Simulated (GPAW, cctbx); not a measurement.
# Bonding in NaHg2 as X-rays see it

Aim: compute the bonding part of the density of NaHg2, find which reflections carry it, and see how it biases an ordinary refinement.

The structure was built from the AlB2 structure type, with a starting volume within about 10 % of a database entry's, and then relaxed; it need not be the stable form. All numbers below are calculated.

## 1. Find the equilibrium geometry

The density hangs on the geometry, so cell and atoms are relaxed first, with the symmetry held. The cutoff is set higher than for the density because stress converges slowly with plane waves.

Settings: GPAW 26.7.0, PBE, 570 eV, 5×5×4 k-points (along the axes of the calculation cell), Fermi–Dirac width 0.1 eV, BFGS to 0.03 eV/Å.

```text
cell
1.0
     4.348722400    0.000000000    0.000000000
    -2.174361200    3.766104073    0.000000000
     0.000000000    0.000000000    4.689972354
Na Hg
1 2
Direct
0.000000000 0.000000000 0.000000000
0.333333333 0.666666667 0.500000000
0.666666667 0.333333333 0.500000000
```

```console
$ OMP_NUM_THREADS=1 mpirun -n 4 gpaw python run.py > gpaw.log
```

```text
BFGS:    0       -2.362147        3.466391
BFGS:    1       -2.670887        2.782226
BFGS:    2       -3.273890        1.326403
BFGS:    3       -3.513491        0.475971
...
BFGS:   13       -3.987322        0.280654
BFGS:   14       -4.011216        0.129688
BFGS:   15       -4.014709        0.026144
cell  5.1208 5.1208 3.4034  90.00 90.00 120.00
volume 77.289 A^3, largest force 0.000 eV/A, largest stress 0.16 GPa
```

The cell moved far, while the k-mesh and basis were chosen for the start, so the final shape may be somewhat biased.

After 15 steps the volume has changed by +0.6 % and the energy by -1.653 eV; the largest stress left is 0.16 GPa. It took 90 s on 4 cores of Arm Neoverse V2 (shared host), peak memory 0.97 GiB.

Relaxed structure: P6/mmm (no. 191), a = 5.1208 Å, b = 5.1208 Å, c = 3.4034 Å, α = 90.00°, β = 90.00°, γ = 120.00°.

| atom | mult. | x | y | z |
| --- | --- | --- | --- | --- |
| Hg1 | 2 | 1/3 | 2/3 | 1/2 |
| Na1 | 1 | 0 | 0 | 0 |

## 2. Density and charge transfer

X-rays see the whole electron density, so the PAW density is rebuilt with its core regions. Subtracting spherical free atoms from the same code cancels the cores and leaves the deformation density Δρ, the part due to bonding.

Settings: PBE, 450 eV, 7×5×5 k-points (along the axes of the calculation cell), Fermi–Dirac width 0.1 eV; primitive cell of 3 atoms.

```console
$ OMP_NUM_THREADS=1 mpirun -n 4 gpaw python run.py > gpaw.log
```

```text
|iter:   1|       0s |   -3.956572 | -0.24 |       |
|iter:   2|       0s |   -3.918664 | -2.33 | -1.55 |
|iter:   3|       0s |   -3.828213 | -2.51 | -1.59 |
...
|iter:   8|       3s |   -3.864771c| -6.77 | -4.68c|
|iter:   9|       3s |   -3.864774c| -6.90 | -5.09c|
|iter:  10|       4s |   -3.864774c| -7.82c| -5.55c|
```

```text
grid (36, 54, 54)  electrons 171.000  moved by bonding 0.406 e
deformation density beyond 0.5 A of the nuclei: max 0.026, min -0.039 e/A^3
atom        x       y       z   Voronoi charge  moment
Hg1    0.5000  0.3333  0.6667     -0.001       0.00
Hg2    0.5000  0.6667  0.3333     -0.001       0.00
Na3    0.0000  0.0000  0.0000      0.002       0.00
mean inner potential of superposed free atoms 16.339 V
total magnetic moment 0.000 muB
```

Deformation density in a plane through the shortest contact of the Hg atom at the origin, in 0.01 e/Å³ (clipped at ±99); x from -1.6 to 4.6 Å, y from 2.4 down to -2.4 Å:

```text
  .   .  -2  -1   1   1   0  -1  -1   0   1   1  -1  -2   .   .
 -3  -1  -3   0   2   1   0   0   0   0   1   2   0  -3  -1  -3
 -3  -3   0   2   2   1   1   1   1   1   1   2   2   0  -3  -3
  1   2   2   1   0   0   1   1   1   1   0   0   1   2   2   1
  2   2  -1  -4  -3  -3  -1   2   2  -1  -3  -3  -4  -1   2   2
  1   0  -3   0   .  -3  -3   2   2  -3  -3   .   1  -3   0   1
  1  -1  -2   .   .   3  -4   1   1  -4   3   .   .  -2  -1   1
  1   0  -3   1   .  -3  -3   2   2  -3  -3   .   0  -3   0   1
  2   2  -1  -4  -3  -3  -1   2   2  -1  -3  -3  -4  -1   2   2
  1   2   2   1   0   0   1   1   1   1   0   0   1   2   2   1
 -3  -3   0   2   2   1   1   1   1   1   1   2   2   0  -3  -3
 -3  -1  -3   0   2   1   0   0   0   0   1   2   0  -3  -1  -3
  .   .  -2  -1   1   1   0  -1  -1   0   1   1  -1  -2   .   .
```

Atoms in or within 0.15 Å of the plane: Hg (0.0, 0.0), Hg (3.0, 0.0) Å. Dots mark points within about 0.45 Å of a nucleus; large values next to them are atomic features.

Hardly any net charge crosses the Voronoi midplanes, which need not mean no transfer: free-atom tails already reach into the neighbours' cells. Along the shortest contact from the Hg atom at the map's origin, Hg–Hg at 2.96 Å, Δρ is +0.03 e/Å³ at the midpoint: little piles up between the atoms, as is usual in a metallic crystal, which this run finds. Point values carry grid noise of about 0.01 e/Å³. The run needed 10 iterations, 8 s.

## 3. From the density to structure factors

The Fourier components of Δρ, added to those of the free atoms, give the static X-ray structure factors; the Mott–Bethe relation turns them into the Fourier components V of the potential that fast electrons feel.

```text
static structure factors of the conventional cell: F in electrons, V (Mott-Bethe) in volts
   h  k  l      d  |F| table  |F| free   |F| DFT   change   |V| free  |V| DFT  change %
   1  0  0  4.4347    65.578    65.543    65.508   -0.035     4.032    4.072      1.0
   0  0  1  3.4034   135.836   135.808   135.685   -0.122     9.062    9.146      0.9
   1  0  1  2.7000    77.823    77.788    77.686   -0.101     5.712    5.756      0.8
   1  1  0  2.5604   145.286   145.234   145.006   -0.228    10.017   10.106      0.9
   2  0  0  2.2174    57.985    57.997    57.940   -0.057     3.208    3.225      0.5
   1  1  1  2.0461   121.202   121.159   121.065   -0.094     6.912    6.935      0.3
   2  0  1  1.8579    69.864    69.762    69.766    0.004     4.347    4.346     -0.0
   0  0  2  1.7017   128.289   128.095   128.128    0.033     7.368    7.362     -0.1
   2  1  0  1.6762    53.419    53.376    53.382    0.006     2.603    2.602     -0.0
   1  0  2  1.5888    52.462    52.411    52.417    0.006     2.483    2.482     -0.0
   2  1  1  1.5037    64.260    64.144    64.181    0.036     3.601    3.596     -0.1
   3  0  0  1.4782   121.229   121.032   121.123    0.091     6.475    6.464     -0.2
   1  1  2  1.4172   119.006   118.825   118.866    0.041     6.215    6.210     -0.1
   3  0  1  1.3559   104.845   104.736   104.790    0.054     4.826    4.820     -0.1
```

The largest X-ray change is -0.23 e on 110, 0.2 % of |F|. For electrons V goes as (Z − F)/g², so a change of F counts against Z − F, which is small at low angle and wherever the atoms' terms cancel: |V| of 100 moves by +1.0 % (4.03 to 4.07 V) against -0.1 % in |F|. The last three rows still change by up to 0.09 e; the table stops while the angles are still low. The tabulated Hartree–Fock atoms differ from the free DFT atoms by up to 0.20 e, so the choice of reference atom matters too.

## 4. Which functional?

The same geometry is run with other functionals, to see whether the bonding signal is larger than the spread between approximations. Free atoms are LDA for LDA and PBE otherwise; meta-GGAs and hybrids keep PBE cores. Any other changed setting is in the row's label.

```
                    run  ΔF 110 (e)  ΔF 001 (e)  ΔF 101 (e)  q(Hg) (e)  moved (e)   time
                    PBE      -0.228      -0.122      -0.101     -0.001      0.406    8 s
                    LDA      -0.233      -0.131      -0.105     -0.003      0.404    7 s
                 revPBE      -0.217      -0.110      -0.094     -0.006      0.409    8 s
                 r2SCAN      -0.192      -0.064      -0.075     -0.016      0.407   20 s
             PBE 300 eV      -0.238      -0.125      -0.106     -0.004      0.354  5.2 s
             PBE 650 eV      -0.227      -0.123      -0.100     -0.001      0.427   10 s
              PBE 3×2×2      -0.265      -0.106      -0.091      0.000      0.431  4.8 s
PBE width 1.2 (unsound)      -0.237      -0.136      -0.115     +0.014      0.427  7.8 s
```

At the base's settings ΔF(110) spans -0.233 to -0.192 e, a spread of 18 % of the PBE value; over the three listed reflections the spread is at most 55 %, so the sign holds and the size hangs on the functional. The run marked unsound (smearing far too wide) misses ΔF(110) by 0.009 e. Times are from shared hosts.

## 5. Refining ordinary atoms against data with bonding

Routine crystallography fits spherical atoms. To see the bias, intensities are simulated from tabulated atoms plus the DFT change ΔF, so that bonding alone can misfit (5062 reflections of the full sphere, merged to the counts below, to 0.4 Å, 0.5 % proportional noise plus counting noise, assumed isotropic U as listed, Δρ smeared by the mean U) and refined with cctbx over different ranges.

```
                    range  data      R1  GooF  U Hg1 (true 0.0046)  U Na1 (true 0.0092)  largest shift (Å)  Δρ max, min (e/Å³)
                 all data   295  0.0019  0.99               0.0046               0.0093             0.0000         0.33, -0.70
 low resolution, d > 0.84    43  0.0014  1.01               0.0046               0.0092             0.0000         0.10, -0.16
     high order, d < 0.75   237  0.0022  1.00               0.0046               0.0093             0.0000         0.35, -0.61
occupancies free, d > 0.7    67  0.0013  0.89               0.0046               0.0087             0.0000         0.13, -0.10
```

With all data GooF is 0.99, so at this noise the bonding hardly shows; the top residual peak lies 1.86 Å from Hg and 1.86 Å from Hg. No U is off by more than 3 s.u. at low resolution. Symmetry fixes every coordinate, so the shifts are zero by construction. With Hg1 held at 1 and the scale free, the other occupancies refine to Na1 0.989(0.005), within three s.u. of full.

## 6. Answer

Bonding moves 0.41 e in the primitive cell of NaHg2 and changes the structure factors of the conventional cell in the table above by at most 0.23 e (110, 0.2 %). The shortest bond, Hg–Hg, has Δρ = +0.03 e/Å³ at its midpoint, with no localised bond charge. At the base's settings ΔF(110) spans -0.233 to -0.192 e, a spread of 18 % of the PBE value; over the three listed reflections the spread is at most 55 %, so the sign holds and the size hangs on the functional. With all data GooF is 0.99, so at this noise the bonding hardly shows. Limits: static density, frozen cores, no spin–orbit coupling.

[Outputs are excerpts: Python notices, other lines and further rows are left out; steps that failed or that the build refused (PBEsol, TPSS) are not shown.]

[Logs are printed without paths, hosts, clocks, repeated set-up lines and the standing remarks that a program may print on its own settings, such as how far it seeks lower states.]
